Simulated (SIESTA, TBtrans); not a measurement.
# 4 layers of MgO(001) between V(100) leads (relaxed at zero bias, lead layers held): electron transport

Aim: how much does the transmission of 4 layers of MgO(001) between V(100) leads (relaxed at zero bias, lead layers held) hang on the level of theory, and what does each level cost? The current runs along the third cell vector; the first and last atoms are layers of the leads.

Calculated with SIESTA 5.4.2 and TBtrans 5.4.2; PBE, numerical atomic orbitals (DZP), PseudoDojo norm-conserving files converted to PSML; other levels are named step by step, in the first sound run; inputs show where later runs differ.

Report form: the programs' logs are mostly left out.

### 1. The structure

The cell holds 24 atoms: 16 V, 4 O and 4 Mg. Its edges and angles: a = 2.990 Å, b = 2.990 Å, c = 33.085 Å, α = 90.0°, β = 90.0°, γ = 90.0°. Regions: left electrode layer, 6 atoms (6 V); scattering region, 12 atoms (4 V, 4 O and 4 Mg); right electrode layer, 6 atoms (6 V). The structure's axis is c.

### 2. Relaxation with the leads held

The cell was put together by a script, and a conductance hangs on how the channel binds, so the channel relaxes first, in a cell of fixed length. The input lists the atoms that are held; the electrode layers are among them, since they must match the electrode run.

RELAX.fdf

```
SystemLabel RELAX
NumberOfAtoms 24
NumberOfSpecies 3
%block ChemicalSpeciesLabel
  1 23 V
  2 8 O
  3 12 Mg
%endblock ChemicalSpeciesLabel
LatticeConstant 1.0 Ang
%block LatticeVectors
  2.990000 0.000000 0.000000
  0.000000 2.990000 0.000000
  0.000000 0.000000 33.085000
%endblock LatticeVectors
AtomicCoordinatesFormat Ang
%block AtomicCoordinatesAndAtomicSpecies
  0.000000 0.000000 0.747500 1
  1.495000 1.495000 2.242500 1
  0.000000 0.000000 3.737500 1
  1.495000 1.495000 5.232500 1
  0.000000 0.000000 6.727500 1
  1.495000 1.495000 8.222500 1
  0.000000 0.000000 9.717500 1
  1.495000 1.495000 11.212500 1
  1.495000 1.495000 13.362500 2
  0.000000 0.000000 13.362500 3
  0.000000 0.000000 15.482500 2
  1.495000 1.495000 15.482500 3
  1.495000 1.495000 17.602500 2
  0.000000 0.000000 17.602500 3
  0.000000 0.000000 19.722500 2
  1.495000 1.495000 19.722500 3
  0.000000 0.000000 21.872500 1
  1.495000 1.495000 23.367500 1
  0.000000 0.000000 24.862500 1
  1.495000 1.495000 26.357500 1
  0.000000 0.000000 27.852500 1
  1.495000 1.495000 29.347500 1
  0.000000 0.000000 30.842500 1
  1.495000 1.495000 32.337500 1
%endblock AtomicCoordinatesAndAtomicSpecies
XC.Functional GGA
XC.Authors PBE
PAO.BasisSize DZP
PAO.EnergyShift 0.01 Ry
PAO.SplitNorm 0.15
Mesh.Cutoff 200 Ry
ElectronicTemperature 1200 K
Spin non-polarized
MaxSCFIterations 100
SCF.MustConverge false
SCF.DM.Tolerance 0.001
SCF.H.Tolerance 0.01 eV
SCF.Mixer.Method Pulay
SCF.Mixer.Weight 0.1
SCF.Mixer.History 8
WriteMullikenPop 1
%block kgrid.MonkhorstPack
  4 0 0 0.0
  0 4 0 0.0
  0 0 1 0.0
%endblock kgrid.MonkhorstPack
Diag.ParallelOverK true
MD.TypeOfRun Broyden
MD.Steps 14
MD.MaxForceTol 0.1 eV/Ang
MD.MaxDispl 0.15 Ang
Geometry.Must.Converge false
WriteForces true
WriteMDXmol true
%block Geometry.Constraints
  atom [1 -- 6]
  atom [19 -- 24]
%endblock Geometry.Constraints
```

Command:

```console
OMP_NUM_THREADS=1 mpirun -n 4 siesta RELAX.fdf > relax.out
```

It took 4.1 min on 4 MPI ranks of Arm Neoverse V2, shared host; peak memory 1.1 GiB.

Relaxation path:

```csv
step,energy less that of the first step (eV)
1,0.0000
2,-0.1252
3,-0.2705
4,-0.2779
5,-0.2940
```

The atoms that moved most (Å):

| atom | dx | dy | dz | length |
| --- | --- | --- | --- | --- |
| V8 | 0.000 | 0.000 | -0.093 | 0.093 |
| V17 | 0.000 | 0.000 | 0.093 | 0.093 |
| V7 | 0.000 | 0.000 | 0.070 | 0.070 |
| V18 | 0.000 | 0.000 | -0.070 | 0.070 |
| Mg16 | 0.000 | 0.000 | 0.047 | 0.047 |
| Mg10 | 0.000 | 0.000 | -0.047 | 0.047 |
| O15 | 0.000 | 0.000 | 0.020 | 0.020 |
| O9 | 0.000 | 0.000 | -0.020 | 0.020 |

The relaxed structure:

```xyz
24
Lattice="2.9900 0.0000 0.0000 0.0000 2.9900 0.0000 0.0000 0.0000 33.0850" Properties=species:S:1:pos:R:3 pbc="T T T"
V     0.0000    0.0000    0.7475
V     1.4950    1.4950    2.2425
V     0.0000    0.0000    3.7375
V     1.4950    1.4950    5.2325
V     0.0000    0.0000    6.7275
V     1.4950    1.4950    8.2225
V     0.0000    0.0000    9.7874
V     1.4950    1.4950   11.1199
O     1.4950    1.4950   13.3429
Mg    0.0000    0.0000   13.3154
O     0.0000    0.0000   15.4766
Mg    1.4950    1.4950   15.4893
O     1.4950    1.4950   17.6085
Mg    0.0000    0.0000   17.5957
O     0.0000    0.0000   19.7424
Mg    1.4950    1.4950   19.7697
V     0.0000    0.0000   21.9650
V     1.4950    1.4950   23.2976
V     0.0000    0.0000   24.8625
V     1.4950    1.4950   26.3575
V     0.0000    0.0000   27.8525
V     1.4950    1.4950   29.3475
V     0.0000    0.0000   30.8425
V     1.4950    1.4950   32.3375
```

This step gave:

| Item | Value |
| --- | --- |
| free energy | -40395.2943 eV |
| Fermi energy | -5.651 eV |
| orbitals | 392 |
| largest force component on a free atom | 0.08935 eV/Å |
| geometry steps | 6 |

The path lists 5 of the run's 6 geometries; the energy of the last one is missing from the table. From the first geometry to the last the energy changes by -0.303 eV.

### 3. Bulk run of the lead

This step: PBE, numerical atomic orbitals (DZP), PseudoDojo norm-conserving files converted to PSML; periodic bulk run (SIESTA 5.4.2).

System of this step: principal layer of the lead. The cell holds 6 atoms: 6 V. Its edges and angles: a = 2.990 Å, b = 2.990 Å, c = 8.970 Å, α = 90.0°, β = 90.0°, γ = 90.0°. The structure's axis is c.

The half-infinite leads enter through self-energies, which come from the Hamiltonian of one bulk principal layer. This run also gives the lead's Fermi level, to which the junction is matched.

ELEC.fdf

```
SystemLabel ELEC
NumberOfAtoms 6
NumberOfSpecies 3
%block ChemicalSpeciesLabel
  1 23 V
  2 8 O
  3 12 Mg
%endblock ChemicalSpeciesLabel
LatticeConstant 1.0 Ang
%block LatticeVectors
  2.990000 0.000000 0.000000
  0.000000 2.990000 0.000000
  0.000000 0.000000 8.970000
%endblock LatticeVectors
AtomicCoordinatesFormat Ang
%block AtomicCoordinatesAndAtomicSpecies
  0.000000 0.000000 0.747500 1
  1.495000 1.495000 2.242500 1
  0.000000 0.000000 3.737500 1
  1.495000 1.495000 5.232500 1
  0.000000 0.000000 6.727500 1
  1.495000 1.495000 8.222500 1
%endblock AtomicCoordinatesAndAtomicSpecies
XC.Functional GGA
XC.Authors PBE
PAO.BasisSize DZP
PAO.EnergyShift 0.01 Ry
PAO.SplitNorm 0.15
Mesh.Cutoff 300 Ry
ElectronicTemperature 300 K
Spin non-polarized
MaxSCFIterations 200
SCF.MustConverge true
SCF.DM.Tolerance 0.0001
SCF.H.Tolerance 0.001 eV
SCF.Mixer.Method Pulay
SCF.Mixer.Weight 0.05
SCF.Mixer.History 10
WriteMullikenPop 1
%block kgrid.MonkhorstPack
  10 0 0 0.0
  0 10 0 0.0
  0 0 12 0.0
%endblock kgrid.MonkhorstPack
Diag.ParallelOverK true
TS.HS.Save true
TS.DE.Save true
```

Command:

```console
OMP_NUM_THREADS=1 mpirun -n 4 siesta ELEC.fdf > periodic.lead.out
```

Run time: 26 s. Hardware: 4 MPI ranks; peak memory 0.78 GiB.

Numbers from this step:

```yaml
free_energy: -12046.2361 eV
fermi_energy: -6.672 eV
orbitals: 114
largest_coupling_past_the_next_principal_layer: 0 eV
```

SIESTA lists orbital radii in bohr. The longest on the lead's atoms, 7.34 bohr, is 3.88 Å, so two such orbitals overlap up to 7.77 Å; the nearest atoms of layers two apart are 10.68 Å apart. The projectors of the pseudopotentials let the Hamiltonian reach a little farther than the overlap.

A principal layer may touch only the next one. The stored Hamiltonian has no element past the next layer.

### 4. The junction at zero bias, case PBE, DZP, periodic

This step: PBE, numerical atomic orbitals (DZP), PseudoDojo norm-conserving files converted to PSML; periodic run of the junction (SIESTA 5.4.2).

System of this step: 4 layers of MgO(001) between V(100) leads as built, then relaxed. The cell holds 24 atoms: 16 V, 4 O and 4 Mg. Its edges and angles: a = 2.990 Å, b = 2.990 Å, c = 33.085 Å, α = 90.0°, β = 90.0°, γ = 90.0°. Regions: left electrode layer, 6 atoms (6 V); scattering region, 12 atoms (4 V, 4 O and 4 Mg); right electrode layer, 6 atoms (6 V). The structure's axis is c.

The junction runs as a periodic cell, and its Hamiltonian is saved for the transmission.

DEV.fdf

```
SystemLabel DEV
NumberOfAtoms 24
NumberOfSpecies 3
%block ChemicalSpeciesLabel
  1 23 V
  2 8 O
  3 12 Mg
%endblock ChemicalSpeciesLabel
LatticeConstant 1.0 Ang
%block LatticeVectors
  2.990000 0.000000 0.000000
  0.000000 2.990000 0.000000
  0.000000 0.000000 33.085000
%endblock LatticeVectors
AtomicCoordinatesFormat Ang
%block AtomicCoordinatesAndAtomicSpecies
  0.000000 0.000000 0.747500 1
  1.495000 1.495000 2.242500 1
  0.000000 0.000000 3.737500 1
  1.495000 1.495000 5.232500 1
  0.000000 0.000000 6.727500 1
  1.495000 1.495000 8.222500 1
  -0.000000 0.000000 9.787400 1
  1.495000 1.495000 11.119907 1
  1.495000 1.495000 13.342896 2
  0.000000 0.000000 13.315378 3
  0.000000 0.000000 15.476562 2
  1.495000 1.495000 15.489329 3
  1.495000 1.495000 17.608529 2
  -0.000000 0.000000 17.595725 3
  0.000000 0.000000 19.742388 2
  1.495000 1.495000 19.769688 3
  0.000000 0.000000 21.965019 1
  1.495000 1.495000 23.297610 1
  0.000000 0.000000 24.862500 1
  1.495000 1.495000 26.357500 1
  0.000000 0.000000 27.852500 1
  1.495000 1.495000 29.347500 1
  0.000000 0.000000 30.842500 1
  1.495000 1.495000 32.337500 1
%endblock AtomicCoordinatesAndAtomicSpecies
XC.Functional GGA
XC.Authors PBE
PAO.BasisSize DZP
PAO.EnergyShift 0.01 Ry
PAO.SplitNorm 0.15
Mesh.Cutoff 300 Ry
ElectronicTemperature 300 K
Spin non-polarized
MaxSCFIterations 200
SCF.MustConverge true
SCF.DM.Tolerance 0.0001
SCF.H.Tolerance 0.001 eV
SCF.Mixer.Method Pulay
SCF.Mixer.Weight 0.05
SCF.Mixer.History 10
WriteMullikenPop 1
%block kgrid.MonkhorstPack
  10 0 0 0.0
  0 10 0 0.0
  0 0 2 0.0
%endblock kgrid.MonkhorstPack
%block TS.Elecs
  Left
  Right
%endblock TS.Elecs
%block TS.Elec.Left
  HS ELEC.TSHS
  DM-init bulk
  chemical-potential Left
  semi-inf-direction -A3
  electrode-position 1
  bulk true
  Eta 0.0001 eV
  Out-of-core true
  tbt.Out-of-core false
%endblock TS.Elec.Left
%block TS.Elec.Right
  HS ELEC.TSHS
  DM-init bulk
  chemical-potential Right
  semi-inf-direction +A3
  electrode-position end -1
  bulk true
  Eta 0.0001 eV
  Out-of-core true
  tbt.Out-of-core false
%endblock TS.Elec.Right
%block TS.ChemPots
  Left
  Right
%endblock TS.ChemPots
%block TS.ChemPot.Left
  mu V/2
  contour.eq
    begin
      C-Left
      T-Left
    end
%endblock TS.ChemPot.Left
%block TS.Contour.C-Left
  part circle
  from -100.0 eV + V/2 to -10 kT + V/2
  points 40
  method g-legendre
%endblock TS.Contour.C-Left
%block TS.Contour.T-Left
  part tail
  from prev to inf
  points 10
  method g-fermi
%endblock TS.Contour.T-Left
%block TS.ChemPot.Right
  mu -V/2
  contour.eq
    begin
      C-Right
      T-Right
    end
%endblock TS.ChemPot.Right
%block TS.Contour.C-Right
  part circle
  from -100.0 eV - V/2 to -10 kT - V/2
  points 40
  method g-legendre
%endblock TS.Contour.C-Right
%block TS.Contour.T-Right
  part tail
  from prev to inf
  points 10
  method g-fermi
%endblock TS.Contour.T-Right
TS.Elecs.Neglect.Principal true
TS.Contours.Eq.Pole 2.5 eV
%block TS.Contours.nEq
  neq
%endblock TS.Contours.nEq
%block TS.Contour.nEq.neq
  part line
  from -|V|/2 - 5 kT to |V|/2 + 5 kT
  delta 0.02 eV
  method mid-rule
%endblock TS.Contour.nEq.neq
Diag.ParallelOverK true
SaveElectrostaticPotential true
DM.UseSaveDM true
SolutionMethod diagon
TS.HS.Save true
```

Command:

```console
OMP_NUM_THREADS=1 mpirun -n 4 siesta DEV.fdf > periodic.scf0.out
```

The job ended after 4 min (4 MPI ranks; peak memory 1.1 GiB).

Numbers from this step:

- free energy: -40394.4297 eV
- Fermi energy: -5.635 eV
- orbitals: 392
- lead step: 0.004128 eV

This run is periodic; the leads' self-energies come in only at the next step. Counted from each run's Fermi level, the end layer's on-site energies lie 0.0041 eV from those of the bulk electrode, a small step on average.

### 5. Transmission at zero bias, case PBE, DZP, periodic

This step: PBE, numerical atomic orbitals (DZP), PseudoDojo norm-conserving files converted to PSML; Hamiltonian of the periodic cell between leads' self-energies (TBtrans 5.4.2).

With the Hamiltonian fixed, the transmission follows on an energy grid along the real axis; no further self-consistency is needed.

TBT.fdf

```
TS.Voltage 0 eV
TBT.HS DEV.TSHS
%block TBT.k
  18 0 0 0.0
  0 18 0 0.0
  0 0 1 0.0
%endblock TBT.k
%block TBT.Contour.line
  from -1.02 eV to 1.02 eV
  delta 0.04 eV
  method mid-rule
%endblock TBT.Contour.line
TBT.T.Bulk true
TBT.DOS.Gf true
TBT.T.Eig 0
TBT.Elecs.Eta 0.0001 eV
%include DEV.fdf
```

Command:

```console
OMP_NUM_THREADS=1 mpirun -n 4 tbtrans TBT.fdf > periodic.tbt0.out
```

The job ended after 4.3 min (4 MPI ranks; peak memory 0.22 GiB).

This step gave:

| Quantity | Value |
| --- | --- |
| transmission at the Fermi level | 3.84e-5 |
| open channels of the lead | 2.537 |
| conductance | 5.95e-5 G₀ |
| conductance per area | 5.16e10 S/m² |

One spin. Transmission against energy, zero at the Fermi level:

```csv
energy (eV),transmission
-1.000,6.5e-5
-0.920,6.8e-5
-0.880,1.1e-4
-0.800,1.3e-4
-0.720,7.8e-5
-0.640,6.4e-5
-0.600,7.0e-5
-0.520,5.5e-5
-0.440,3.6e-5
-0.360,7.4e-5
-0.320,8.1e-5
-0.240,6.8e-5
-0.160,6.2e-5
-0.120,5.4e-5
-0.040,3.8e-5
0.000,3.8e-5
0.040,1.3e-4
0.120,6.6e-5
0.160,7.3e-5
0.240,1.0e-3
0.280,0.00493
0.320,0.00416
0.360,0.00113
0.440,7.1e-5
0.520,8.9e-5
0.600,1.9e-4
0.640,3.9e-4
0.720,0.00220
0.800,0.0129
0.880,0.00827
0.920,0.00681
1.000,0.0109
```

At the mean Fermi level; k in fractions of b1, b2. Transmission by k, the first 40 of 164 rows:

| k1 | k2 | weight | t |
| --- | --- | --- | --- |
| -0.4444 | 0 | 0.006173 | 1.15e-4 |
| -0.3889 | 0 | 0.006173 | 4.59e-5 |
| -0.3333 | 0 | 0.006173 | 2.56e-5 |
| -0.2778 | 0 | 0.006173 | 1.53e-5 |
| -0.2222 | 0 | 0.006173 | 2.44e-5 |
| -0.1667 | 0 | 0.006173 | 3.45e-4 |
| -0.1111 | 0 | 0.006173 | 1.18e-4 |
| -0.05556 | 0 | 0.006173 | 1.67e-6 |
| 0 | 0 | 0.003086 | 2.65e-12 |
| 0.5 | 0 | 0.003086 | 1.29e-4 |
| -0.4444 | 0.05556 | 0.006173 | 1.46e-4 |
| -0.3889 | 0.05556 | 0.006173 | 7.63e-5 |
| -0.3333 | 0.05556 | 0.006173 | 4.21e-5 |
| -0.2778 | 0.05556 | 0.006173 | 5.43e-6 |
| -0.2222 | 0.05556 | 0.006173 | 2.74e-6 |
| -0.1667 | 0.05556 | 0.006173 | 1.24e-4 |
| -0.1111 | 0.05556 | 0.006173 | 1.30e-4 |
| -0.05556 | 0.05556 | 0.006173 | 2.08e-8 |
| 0 | 0.05556 | 0.006173 | 1.67e-6 |
| 0.05556 | 0.05556 | 0.006173 | 2.08e-8 |
| 0.1111 | 0.05556 | 0.006173 | 1.30e-4 |
| 0.1667 | 0.05556 | 0.006173 | 1.24e-4 |
| 0.2222 | 0.05556 | 0.006173 | 2.74e-6 |
| 0.2778 | 0.05556 | 0.006173 | 5.43e-6 |
| 0.3333 | 0.05556 | 0.006173 | 4.21e-5 |
| 0.3889 | 0.05556 | 0.006173 | 7.63e-5 |
| 0.4444 | 0.05556 | 0.006173 | 1.46e-4 |
| 0.5 | 0.05556 | 0.006173 | 1.39e-4 |
| -0.4444 | 0.1111 | 0.006173 | 1.48e-4 |
| -0.3889 | 0.1111 | 0.006173 | 7.58e-5 |
| -0.3333 | 0.1111 | 0.006173 | 1.90e-5 |
| -0.2778 | 0.1111 | 0.006173 | 3.74e-6 |
| -0.2222 | 0.1111 | 0.006173 | 9.62e-6 |
| -0.1667 | 0.1111 | 0.006173 | 1.99e-5 |
| -0.1111 | 0.1111 | 0.006173 | 1.00e-4 |
| -0.05556 | 0.1111 | 0.006173 | 1.30e-4 |
| 0 | 0.1111 | 0.006173 | 1.18e-4 |
| 0.05556 | 0.1111 | 0.006173 | 1.30e-4 |
| 0.1111 | 0.1111 | 0.006173 | 1.00e-4 |
| 0.1667 | 0.1111 | 0.006173 | 1.99e-5 |

Mulliken DOS an atom, one spin over height of the atomic layer and energy from the Fermi level.

log10 of the mean of each cell in states/eV. Values, 12 rows by 8 columns:
```
-0.6 -0.6 -1.9 -2.0 -2.0 -1.9 -0.6 -0.6
-0.7 -0.5 -2.0 -2.3 -2.3 -2.0 -0.5 -0.7
-0.5  0.4 -1.3 -2.3 -2.3 -1.4  0.3 -0.5
-0.3  0.1 -1.5 -2.7 -2.7 -1.5  0.1 -0.3
-0.1  0.1 -1.5 -2.7 -2.7 -1.5  0.1 -0.1
-0.1 -0.3 -1.7 -3.0 -3.0 -1.7 -0.3 -0.1
 0.0 -0.2 -1.6 -2.9 -2.9 -1.6 -0.2  0.0
 0.1 -0.2 -1.5 -2.8 -2.8 -1.5 -0.2  0.1
 0.1 -0.2 -1.6 -2.9 -2.9 -1.6 -0.2  0.1
 0.1 -0.2 -1.7 -3.1 -3.1 -1.7 -0.2  0.1
 0.2 -0.1 -1.6 -2.9 -2.9 -1.6 -0.1  0.2
 0.0 -0.2 -1.7 -3.2 -3.2 -1.7 -0.2  0.0
```
Columns: height of the atomic layer (Å) from 9.79 to 23.3 (not evenly spaced); rows upwards: energy from the Fermi level (eV) from -1 to 1.

One spin. Open channels of the lead against energy, zero at the Fermi level:

```
energy (eV)  open channels of the lead
     -1.000                       1.92
     -0.920                       2.00
     -0.800                       2.13
     -0.720                       2.22
     -0.600                       2.10
     -0.520                       2.30
     -0.440                       2.18
     -0.320                       2.57
     -0.240                       2.85
     -0.160                       2.84
     -0.040                       2.62
      0.000                       2.54
      0.040                       2.39
      0.160                       2.18
      0.240                       1.98
      0.320                       1.71
      0.440                       1.23
      0.520                       1.20
      0.600                       1.17
      0.720                       1.05
      0.800                       1.08
      0.920                       1.07
      1.000                       1.01
```

One spin; device region. Density of states, device against energy, zero at the Fermi level; read off at these points:

| energy (eV) | density of states, device (states/eV) |
| --- | --- |
| -1.000 | 3.40 |
| -0.920 | 3.68 |
| -0.880 | 3.72 |
| -0.800 | 4.02 |
| -0.760 | 7.58 |
| -0.720 | 4.14 |
| -0.640 | 3.91 |
| -0.600 | 4.73 |
| -0.520 | 4.36 |
| -0.440 | 3.45 |
| -0.400 | 5.14 |
| -0.360 | 4.06 |
| -0.320 | 3.76 |
| -0.240 | 3.86 |
| -0.160 | 3.48 |
| -0.120 | 3.47 |
| -0.040 | 2.88 |
| 0.000 | 2.68 |
| 0.040 | 2.71 |
| 0.120 | 2.64 |
| 0.160 | 2.68 |
| 0.240 | 3.69 |
| 0.320 | 5.75 |
| 0.360 | 6.53 |
| 0.440 | 2.37 |
| 0.520 | 1.65 |
| 0.560 | 18.5 |
| 0.600 | 1.47 |
| 0.640 | 1.32 |
| 0.720 | 1.09 |
| 0.800 | 1.17 |
| 0.880 | 1.10 |
| 0.920 | 1.06 |
| 1.000 | 1.04 |

The conductance is 6.0e-5 G0. That is a thermal mean; T at the Fermi level itself gives 3.8e-5 G0, and T(E) is not smooth near it. By hand: With G0 = 2e²/h = 77.48 µS, G = 6.0e-5 × 77.48 µS = 0.00461 µS, a resistance of 217 MΩ a cell. Per area that is a resistance of 19.4 Ω µm². The largest transmission lies at k = (-0.17, 0.00), 3.4e-4.

(Part 1 of 2 ends here.)

[Logs are printed without paths, hosts, clocks, repeated set-up lines and the standing remarks that a program may print on its own settings, such as how far it seeks lower states.]

[Hosts, paths, dates, database ids (printed as entryN), source tags and the programs' standing remarks are cut or masked in the printed files.]
